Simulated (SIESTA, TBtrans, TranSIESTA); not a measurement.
# Na chain with one C atom in line (relaxed at zero bias, lead layers held): electron transport, part 3 of 4

Which level of theory is enough for the transmission of Na chain with one C atom in line (relaxed at zero bias, lead layers held)? The current runs along the third cell vector; the first and last atoms are layers of the leads.

SIESTA 5.4.2, TranSIESTA 5.4.2 and TBtrans 5.4.2; PBE, numerical atomic orbitals (DZP), PseudoDojo norm-conserving files converted to PSML; other levels are named step by step (the session's first sound run).

So far. Step 3 (Bulk run of the lead): SIESTA lists orbital radii in bohr. The longest on the lead's atoms, 8.81 bohr, is 4.66 Å, so two such orbitals overlap up to 9.32 Å; the nearest atoms of layers two apart are 13.20 Å apart. The projectors of the pseudopotentials let the Hamiltonian reach a little farther than the overlap. Step 4 (The junction at zero bias, case PBE, DZP): The open region is not held to a fixed charge; it ends 0.10 electron over neutrality, which is much: levels can be shifted.

## Step 5: Transmission at zero bias, case PBE, DZP

This step: PBE, numerical atomic orbitals (DZP), PseudoDojo norm-conserving files converted to PSML; open system by non-equilibrium Green functions (TBtrans 5.4.2).

With the Hamiltonian fixed, the transmission follows on an energy grid along the real axis; no further self-consistency is needed.

Input file TBT.fdf:

```
TS.Voltage 0 eV
%block TBT.k
  1 0 0 0.0
  0 1 0 0.0
  0 0 1 0.0
%endblock TBT.k
%block TBT.Contour.line
  from -2.0125 eV to 2.0125 eV
  delta 0.025 eV
  method mid-rule
%endblock TBT.Contour.line
TBT.T.Bulk true
TBT.DOS.Gf true
TBT.T.Eig 3
TBT.Elecs.Eta 0.0001 eV
TBT.DOS.A true
TBT.Current.Orb true
%include DEV.fdf
```

Command:

```console
$ OMP_NUM_THREADS=1 mpirun -n 4 tbtrans TBT.fdf > dzp.tbt0.out
```

Output:

```text
[set-up: chosen lines alone; mixer, timer, moment and ruler lines and repeats of a warning are left out throughout]
                           *  WELCOME TO TBtrans  *
reinit: Reading from file TBT.fdf
reinit: System Label: DEV
tbt: Number of transport k-points = 1
tbt: Electronic temperature (reference)             =  300.0000 K
tbt: No applied bias
tbt:           >> Electrodes <<
tbt: >> Left
tbt:   Chemical shift                               =    0.000000 eV
tbt:   Electronic temperature                       =  300.000000 K
tbt:   Electrode self-energy imaginary Eta          =  0.1000E-03 eV
tbt: >> Right
tbt:   Chemical shift                               =    0.000000 eV
tbt:   Electronic temperature                       =  300.000000 K
tbt:   Electrode self-energy imaginary Eta          =  0.1000E-03 eV
ts:              >> TBtrans contour <<
 Left principal cell is perfect!
 Right principal cell is perfect!
Region (5): [A]-device
  [ 4 -- 8 ]
  [ 1 -- 3 ]
  [ 4 -- 5 ]
  [ 9 -- 11 ]
  [ 7 -- 8 ]
Region (3): [TRI] device region
tbt: [memory] sum of electrode and sparse: 199.535 kB
tbt: Estimated file size of DEV.TBT.nc: 1.314 MB
[...]
Currents (ensure entire Fermi function window):
Left -> Right, V [V] / I [A]:  0.00000     V /  0.00000     A
Left -> Right, V [V] / P [W]:  0.00000     V /  0.00000     W
```

The job ended after 0.76 s (4 MPI ranks of Arm Neoverse V1, shared host; peak memory 0.22 GiB).

Numbers from this step:

* transmission at the Fermi level: 0.5217
* open channels of the lead: 0.9995
* conductance: 0.5203 G₀
* thermopower: 9.537 μV/K

One spin; set to 0 where a lead has no channel. Table of transmission by energy, zero at the Fermi level:

energy (eV), transmission and a bar:
```
   -2.000      0.000 
   -1.900      0.000 
   -1.800      0.000 
   -1.700      0.000 
   -1.600      0.000 
   -1.500      0.000 
   -1.400      0.000 
   -1.300      0.000 
   -1.200      0.000 
   -1.100      0.000 
   -1.000      0.000 
   -0.900      0.000 
   -0.825      0.968 ##############################
   -0.800      0.754 #######################
   -0.700      0.439 ##############
   -0.600      0.435 #############
   -0.500      0.496 ###############
   -0.400      0.566 ##################
   -0.300      0.612 ###################
   -0.225      0.620 ###################
   -0.200      0.618 ###################
   -0.100      0.584 ##################
    0.000      0.522 ################
    0.100      0.448 ##############
    0.200      0.378 ############
    0.300      0.318 ##########
    0.400      0.271 ########
    0.500      0.236 #######
    0.600      0.211 #######
    0.700      0.193 ######
    0.800      0.181 ######
    0.900      0.174 #####
    1.000      0.170 #####
    1.100      0.170 #####
    1.200      0.172 #####
    1.300      0.176 #####
    1.400      0.182 ######
    1.500      0.188 ######
    1.600      0.194 ######
    1.700      0.198 ######
    1.800      0.198 ######
    1.900      0.192 ######
    2.000      0.175 #####
```

Mulliken DOS an atom, one spin over height of the atomic layer and energy from the Fermi level.

log10 of the mean of each cell in states/eV; the least values stand at a floor. Values, 12 rows by 5 columns:
```
-0.2 -0.6 -1.2 -0.6 -0.2
-0.6 -0.7 -1.2 -0.7 -0.6
-0.8 -0.8 -1.2 -0.8 -0.8
-0.8 -0.8 -1.1 -0.8 -0.8
-0.7 -0.7 -0.9 -0.7 -0.7
-0.5 -0.7 -0.7 -0.7 -0.5
-0.3 -0.7 -0.6 -0.7 -0.3
-0.4 -0.7 -0.4 -0.7 -0.4
-0.5 -0.3  0.0 -0.3 -0.5
-4.4 -5.1 -4.7 -5.1 -4.4
-4.4 -5.4 -5.2 -5.4 -4.4
-4.5 -5.4 -5.4 -5.4 -4.5
```
Columns: height of the atomic layer (Å) from 11.4 to 22.6 (not evenly spaced); rows upwards: energy from the Fermi level (eV) from -2 to 2.

One spin. Open channels of the lead against energy, zero at the Fermi level:

```csv
energy (eV),open channels of the lead
-1.000,1.2e-8
-0.800,0.999
-0.600,0.999
-0.400,0.999
-0.200,0.999
0.000,1.000
0.200,1.000
0.400,1.000
0.600,1.000
0.800,1.000
1.000,1.000
1.200,1.000
1.400,1.000
1.600,1.000
1.800,1.000
2.000,3.00
```

The density of states, device has structure finer than the step of the table below, so its rows give means over 0.1 eV, whole bins alone (the curve runs from -2 to 2 eV). Peaks (eV: height): -0.85: 11.3.

One spin; device region. Density of states, device against energy, zero at the Fermi level; means over each step:

energy (eV), density of states, device (states/eV) and a bar:
```
     -1.0        0.0 
     -0.9        2.5 ############
     -0.8        6.1 ##############################
     -0.7        1.8 #########
     -0.6        1.5 #######
     -0.5        1.6 ########
     -0.4        1.7 ########
     -0.3        1.7 #########
     -0.2        1.7 #########
     -0.1        1.7 ########
      0.0        1.6 ########
      0.1        1.4 #######
      0.2        1.2 ######
      0.3        1.1 #####
      0.4        1.0 #####
      0.5        0.9 ####
      0.6        0.8 ####
      0.7        0.7 ####
      0.8        0.7 ###
      0.9        0.7 ###
      1.0        0.7 ###
      1.1        0.7 ####
      1.2        0.8 ####
      1.3        0.8 ####
      1.4        0.8 ####
      1.5        0.9 ####
      1.6        0.9 #####
      1.7        1.0 #####
      1.8        1.1 #####
      1.9        2.2 ###########
```

Eigenchannel transmission against energy, zero at the Fermi level:

```csv
energy (eV),channel 1,channel 2,channel 3
-2.000,5.6e-11,6.5e-16,5.0e-18
-1.900,5.5e-11,6.7e-16,1.7e-17
-1.800,5.4e-11,7.3e-16,4.9e-17
-1.700,5.3e-11,8.7e-16,1.4e-16
-1.600,5.2e-11,1.4e-15,3.0e-16
-1.500,5.1e-11,3.9e-15,4.5e-16
-1.400,5.1e-11,1.6e-14,4.7e-16
-1.300,5.1e-11,7.8e-14,5.1e-16
-1.200,5.4e-11,5.0e-13,5.6e-16
-1.100,7.1e-11,4.0e-12,5.1e-16
-1.000,3.5e-10,2.1e-11,5.6e-16
-0.900,1.6e-7,4.0e-11,5.7e-16
-0.800,0.754,5.0e-11,2.2e-16
-0.700,0.439,4.9e-11,3.1e-15
-0.600,0.435,4.9e-11,1.0e-15
-0.500,0.496,4.8e-11,1.3e-15
-0.400,0.566,4.7e-11,2.6e-15
-0.300,0.612,4.7e-11,1.5e-15
-0.200,0.618,4.6e-11,1.3e-15
-0.100,0.584,4.5e-11,2.4e-15
0.000,0.522,4.4e-11,2.8e-13
0.100,0.448,4.3e-11,4.3e-15
0.200,0.378,4.2e-11,1.1e-15
0.300,0.318,4.1e-11,6.0e-16
0.400,0.271,4.0e-11,7.0e-16
0.500,0.236,3.9e-11,8.9e-16
0.600,0.211,3.8e-11,6.6e-16
0.700,0.193,3.7e-11,5.6e-16
0.800,0.181,3.7e-11,6.3e-16
0.900,0.174,3.6e-11,7.4e-16
1.000,0.170,3.5e-11,7.6e-16
1.100,0.170,3.4e-11,1.4e-15
1.200,0.172,3.3e-11,3.0e-15
1.300,0.176,3.2e-11,7.4e-15
1.400,0.182,3.2e-11,2.2e-14
1.500,0.188,3.1e-11,8.0e-14
1.600,0.194,3.0e-11,4.0e-13
1.700,0.198,2.9e-11,3.3e-12
1.800,0.198,1.5e-10,1.5e-10
1.900,0.189,0.00123,0.00123
2.000,0.167,0.00418,0.00418
```

The conductance is 0.520 G0. At the Fermi level one eigenchannel carries it, with T = 0.52. By hand: With G0 = 2e²/h = 77.48 µS, G = 0.520 × 77.48 µS = 40.3 µS, a resistance of 24.8 kΩ. Mott's formula S = −(π²k²T/3e) d ln T/dE has the factor 7.33 µV/K × eV at 300 K; T(−0.05 eV) = 0.5551 and T(+0.05 eV) = 0.4855 give a slope of -1.34 per eV and S ≈ 9.81 µV/K, against 9.54 from the full integral. The shot noise follows from the channels: F = ΣT(1 − T)/ΣT = 0.250 / 0.522 = 0.48.

## Step 6: The junction at zero bias, case basis TZP

This step: PBE, numerical atomic orbitals (TZP), PseudoDojo norm-conserving files converted to PSML; open system by non-equilibrium Green functions (TranSIESTA 5.4.2).

Changed here: basis TZP. A smaller basis is cheaper as a rule and a larger one more complete; the conductance shows what that is worth. The electrode was run again at this level first.

Input file DEV.fdf:

```
SystemLabel DEV
NumberOfAtoms 11
NumberOfSpecies 2
%block ChemicalSpeciesLabel
  1 11 Na
  2 6 C
%endblock ChemicalSpeciesLabel
LatticeConstant 1.0 Ang
%block LatticeVectors
  9.000000 0.000000 0.000000
  0.000000 9.000000 0.000000
  0.000000 0.000000 33.988400
%endblock LatticeVectors
AtomicCoordinatesFormat Ang
%block AtomicCoordinatesAndAtomicSpecies
  4.500000 4.500000 1.650000 1
  4.500000 4.500000 4.950000 1
  4.500000 4.500000 8.250000 1
  4.500000 4.500000 11.372530 1
  4.500000 4.500000 14.659329 1
  4.500000 4.500000 16.994198 2
  4.500000 4.500000 19.329071 1
  4.500000 4.500000 22.615872 1
  4.500000 4.500000 25.738400 1
  4.500000 4.500000 29.038400 1
  4.500000 4.500000 32.338400 1
%endblock AtomicCoordinatesAndAtomicSpecies
XC.Functional GGA
XC.Authors PBE
PAO.BasisSize TZP
PAO.EnergyShift 0.01 Ry
PAO.SplitNorm 0.15
Mesh.Cutoff 300 Ry
ElectronicTemperature 300 K
Spin non-polarized
MaxSCFIterations 200
SCF.MustConverge true
SCF.DM.Tolerance 0.002
SCF.H.Tolerance 0.03 eV
TS.SCF.DM.Tolerance 0.0001
TS.SCF.H.Tolerance 2.205e-04 Ry
SCF.Mixer.Method Pulay
SCF.Mixer.Weight 0.1
SCF.Mixer.History 10
WriteMullikenPop 1
%block kgrid.MonkhorstPack
  1 0 0 0.0
  0 1 0 0.0
  0 0 5 0.0
%endblock kgrid.MonkhorstPack
%block TS.Elecs
  Left
  Right
%endblock TS.Elecs
%block TS.Elec.Left
  HS ELEC.TSHS
  DM-init bulk
  chemical-potential Left
  semi-inf-direction -A3
  electrode-position 1
  bulk true
  Eta 0.0001 eV
  Out-of-core true
  tbt.Out-of-core false
%endblock TS.Elec.Left
%block TS.Elec.Right
  HS ELEC.TSHS
  DM-init bulk
  chemical-potential Right
  semi-inf-direction +A3
  electrode-position end -1
  bulk true
  Eta 0.0001 eV
  Out-of-core true
  tbt.Out-of-core false
%endblock TS.Elec.Right
%block TS.ChemPots
  Left
  Right
%endblock TS.ChemPots
%block TS.ChemPot.Left
  mu V/2
  contour.eq
    begin
      C-Left
      T-Left
    end
%endblock TS.ChemPot.Left
%block TS.Contour.C-Left
  part circle
  from -80.0 eV + V/2 to -10 kT + V/2
  points 40
  method g-legendre
%endblock TS.Contour.C-Left
%block TS.Contour.T-Left
  part tail
  from prev to inf
  points 10
  method g-fermi
%endblock TS.Contour.T-Left
%block TS.ChemPot.Right
  mu -V/2
  contour.eq
    begin
      C-Right
      T-Right
    end
%endblock TS.ChemPot.Right
%block TS.Contour.C-Right
  part circle
  from -80.0 eV - V/2 to -10 kT - V/2
  points 40
  method g-legendre
%endblock TS.Contour.C-Right
%block TS.Contour.T-Right
  part tail
  from prev to inf
  points 10
  method g-fermi
%endblock TS.Contour.T-Right
TS.Elecs.Neglect.Principal true
TS.Contours.Eq.Pole 2.5 eV
%block TS.Contours.nEq
  neq
%endblock TS.Contours.nEq
%block TS.Contour.nEq.neq
  part line
  from -|V|/2 - 5 kT to |V|/2 + 5 kT
  delta 0.02 eV
  method mid-rule
%endblock TS.Contour.nEq.neq
SaveElectrostaticPotential true
DM.UseSaveDM true
SolutionMethod transiesta
TS.Voltage 0 eV
TS.SCF.dQ.Converge false
TS.Contours.nEq.Eta 0.005 eV
```

Command:

```console
$ OMP_NUM_THREADS=1 mpirun -n 4 siesta DEV.fdf > tzp.scf0.out
```

Output:

```text
[...]
initatomlists: Number of atoms, orbitals, and projectors:     11   117    88
siesta: k-grid: Number of k-points = 3
ts: Voltage                                         =    0.0000 Volts
Attempting to read DM, EDM from TSDE file... Failed...
Attempting to read DM from file... Failed...
InitMesh: MESH = 96 x 96 x 360 = 3317760
[...]
iscf     Eharris(eV)        E_KS(eV)     FreeEng(eV)     dDmax    Ef(eV) dHmax(eV)
[...]
ts-scf:   23   -14715.455781   -14715.455336   -14715.455336  0.000189 -2.693254  0.005951
[...]
ts-q:    39.835    26.673     0.298    26.673     0.298  0.103E+00
ts-scf:   26   -14715.454759   -14715.454680   -14715.454680  0.000036 -2.693254  0.001013
[...]
SCF Convergence by DM+H criterion
max |DM_out - DM_in|         :     0.0000357050
max |H_out - H_in|      (eV) :     0.0010133647
     Q(TS) - Q(dev)          :     0.1031364620
SCF cycle converged after 26 iterations
Total charge                  [Q]  :     94.10314
Excess charge                [dQ]  :  1.03136E-01
siesta:         Total =  -12581.278232
siesta:         Fermi =      -2.693254
dhscf: Vacuum level (max, mean) =    0.383128    0.105958 eV
Job completed
```

Run time: 46 s. Hardware: 4 MPI ranks; peak memory 1.2 GiB.

The open region is not held to a fixed charge; it ends 0.10 electron over neutrality, which is much: levels can be shifted.

## Step 7: T(E) at 0 V, case basis TZP

This step: PBE, numerical atomic orbitals (TZP), PseudoDojo norm-conserving files converted to PSML; open system by non-equilibrium Green functions (TBtrans 5.4.2).

TBT.fdf is that of step 5.

Command:

```console
$ OMP_NUM_THREADS=1 mpirun -n 4 tbtrans TBT.fdf > tzp.tbt0.out
```

Output:

```text
[set-up: chosen lines alone; mixer, timer, moment and ruler lines and repeats of a warning are left out throughout]
                           *  WELCOME TO TBtrans  *
reinit: Reading from file TBT.fdf
reinit: System Label: DEV
tbt: Number of transport k-points = 1
tbt: Electronic temperature (reference)             =  300.0000 K
tbt: No applied bias
tbt:           >> Electrodes <<
tbt: >> Left
tbt:   Chemical shift                               =    0.000000 eV
tbt:   Electronic temperature                       =  300.000000 K
[...]
tbt:   Chemical shift                               =    0.000000 eV
tbt:   Electronic temperature                       =  300.000000 K
tbt:   Electrode self-energy imaginary Eta          =  0.1000E-03 eV
ts:              >> TBtrans contour <<
 Left principal cell is perfect!
 Right principal cell is perfect!
Region (5): [A]-device
  [ 4 -- 8 ]
  [ 1 -- 3 ]
  [ 4 -- 5 ]
  [ 9 -- 11 ]
  [ 7 -- 8 ]
Region (3): [TRI] device region
tbt: [memory] sum of electrode and sparse: 261.051 kB
tbt: Estimated file size of DEV.TBT.nc: 1.766 MB
[...]
Currents (ensure entire Fermi function window):
Left -> Right, V [V] / I [A]:  0.00000     V /  0.00000     A
Left -> Right, V [V] / P [W]:  0.00000     V /  0.00000     W
```

Wall time 0.81 s (4 MPI ranks); peak memory 0.22 GiB.

One spin; set to 0 where a lead has no channel. The transmission by energy, zero at the Fermi level:

energy (eV), transmission and a bar:
```
   -2.000      0.000 
   -1.900      0.000 
   -1.800      0.000 
   -1.700      0.000 
   -1.600      0.000 
   -1.500      0.000 
   -1.400      0.000 
   -1.300      0.000 
   -1.200      0.000 
   -1.100      0.000 
   -1.000      0.000 
   -0.900      0.000 
   -0.850      0.920 ##############################
   -0.800      0.658 #####################
   -0.700      0.407 #############
   -0.600      0.417 ##############
   -0.500      0.485 ################
   -0.400      0.559 ##################
   -0.300      0.608 ####################
   -0.225      0.618 ####################
   -0.200      0.616 ####################
   -0.100      0.582 ###################
    0.000      0.520 #################
    0.100      0.446 ###############
    0.200      0.376 ############
    0.300      0.316 ##########
    0.400      0.269 #########
    0.500      0.234 ########
    0.600      0.209 #######
    0.700      0.192 ######
    0.800      0.180 ######
    0.900      0.173 ######
    1.000      0.170 ######
    1.100      0.170 ######
    1.200      0.172 ######
    1.300      0.177 ######
    1.400      0.182 ######
    1.500      0.189 ######
    1.600      0.195 ######
    1.700      0.199 ######
    1.800      0.198 ######
    1.900      0.192 ######
    2.000      0.175 ######
```

The conductance is 0.519 G0, within 0.5 % of that of the case PBE, DZP. At the Fermi level one eigenchannel carries it, with T = 0.52.

## Step 8: Self-consistent junction, 0 V, case basis TZP, energy shift 0.002 Ry

This step: PBE, numerical atomic orbitals (TZP), PseudoDojo norm-conserving files converted to PSML; open system by non-equilibrium Green functions (TranSIESTA 5.4.2).

Changed here: basis TZP, energy shift 0.002 Ry. A smaller basis is cheaper as a rule and a larger one more complete; the conductance shows what that is worth. The electrode was run again at this level first.

DEV.fdf, as its differences from that of step 6:

```diff
@@ -30,3 +30,3 @@
 PAO.BasisSize TZP
-PAO.EnergyShift 0.01 Ry
+PAO.EnergyShift 0.002 Ry
 PAO.SplitNorm 0.15
```

Command:

```console
$ OMP_NUM_THREADS=1 mpirun -n 4 siesta DEV.fdf > long.scf0.out
```

Output:

```text
[...]
initatomlists: Number of atoms, orbitals, and projectors:     11   117    88
siesta: k-grid: Number of k-points = 3
ts: Voltage                                         =    0.0000 Volts
Attempting to read DM, EDM from TSDE file... Failed...
Attempting to read DM from file... Failed...
InitMesh: MESH = 96 x 96 x 360 = 3317760
[...]
iscf     Eharris(eV)        E_KS(eV)     FreeEng(eV)     dDmax    Ef(eV) dHmax(eV)
[...]
ts-scf:   76   -14705.799230   -14705.801064   -14705.801064  0.000227 -3.021703  0.030333
[...]
ts-q:    39.705    26.480     0.449    26.480     0.449  0.829E-01
ts-scf:   79   -14705.795778   -14705.796180   -14705.796180  0.000096 -3.021703  0.000140
[...]
SCF Convergence by DM+H criterion
max |DM_out - DM_in|         :     0.0000962360
max |H_out - H_in|      (eV) :     0.0001396932
     Q(TS) - Q(dev)          :     0.0829109215
SCF cycle converged after 79 iterations
Total charge                  [Q]  :     94.08291
Excess charge                [dQ]  :  8.29109E-02
siesta:         Total =  -12588.604207
siesta:         Fermi =      -3.021703
dhscf: Vacuum level (max, mean) =    0.282856    0.093665 eV
Job completed
```

It took 2.1 min on 4 MPI ranks; peak memory 1.4 GiB.

The open region is not held to a fixed charge; it ends 0.083 electron over neutrality, which can shift levels.

## Step 9: T(E) at 0 V, case basis TZP, energy shift 0.002 Ry

This step: PBE, numerical atomic orbitals (TZP), PseudoDojo norm-conserving files converted to PSML; open system by non-equilibrium Green functions (TBtrans 5.4.2).

TBT.fdf is that of step 7.

Command:

```console
$ OMP_NUM_THREADS=1 mpirun -n 4 tbtrans TBT.fdf > long.tbt0.out
```

Output:

```text
[set-up: chosen lines alone; mixer, timer, moment and ruler lines and repeats of a warning are left out throughout]
                           *  WELCOME TO TBtrans  *
reinit: Reading from file TBT.fdf
reinit: System Label: DEV
tbt: Number of transport k-points = 1
tbt: Electronic temperature (reference)             =  300.0000 K
tbt: No applied bias
tbt:           >> Electrodes <<
tbt: >> Left
tbt:   Chemical shift                               =    0.000000 eV
tbt:   Electronic temperature                       =  300.000000 K
[...]
tbt:   Chemical shift                               =    0.000000 eV
tbt:   Electronic temperature                       =  300.000000 K
tbt:   Electrode self-energy imaginary Eta          =  0.1000E-03 eV
ts:              >> TBtrans contour <<
 Left principal cell is perfect!
 Right principal cell is perfect!
Region (5): [A]-device
  [ 4 -- 8 ]
  [ 1 -- 3 ]
  [ 4 -- 7 ]
  [ 9 -- 11 ]
  [ 5 -- 8 ]
Region (2): [TRI] device region
tbt: [memory] sum of electrode and sparse: 476.348 kB
tbt: Estimated file size of DEV.TBT.nc: 2.472 MB
[...]
Currents (ensure entire Fermi function window):
Left -> Right, V [V] / I [A]:  0.00000     V /  0.00000     A
Left -> Right, V [V] / P [W]:  0.00000     V /  0.00000     W
```

Elapsed: 0.9 s, on 4 MPI ranks; peak memory 0.22 GiB.

One spin; set to 0 where a lead has no channel. Transmission against energy, zero at the Fermi level:

```csv
energy (eV),transmission
-2.000,0
-1.900,0
-1.800,0
-1.700,0
-1.600,0
-1.500,0
-1.400,0
-1.300,0
-1.200,0
-1.100,0
-1.000,0
-0.900,0
-0.800,0.983
-0.700,0.715
-0.600,0.594
-0.500,0.573
-0.400,0.578
-0.300,0.584
-0.200,0.575
-0.100,0.546
0.000,0.497
0.100,0.437
0.200,0.377
0.300,0.323
0.400,0.280
0.500,0.247
0.600,0.223
0.700,0.207
0.800,0.196
0.900,0.191
1.000,0.189
1.100,0.190
1.200,0.194
1.300,0.199
1.400,0.206
1.500,0.212
1.600,0.217
1.700,0.220
1.800,0.218
1.900,0.212
2.000,0.199
```

The conductance is 0.495 G0, 4.8 % under that of the case PBE, DZP. At the Fermi level one eigenchannel carries it, with T = 0.50.

(Continued in part 4 of 4.)

[Logs are printed without paths, hosts, clocks, repeated set-up lines and the standing remarks that a program may print on its own settings, such as how far it seeks lower states.]

[Hosts, paths, dates, database ids (printed as entryN), source tags and the programs' standing remarks are cut or masked in the printed files.]

[The hand estimate by Mott's formula is printed only where it lies within 25 % of the full integral.]
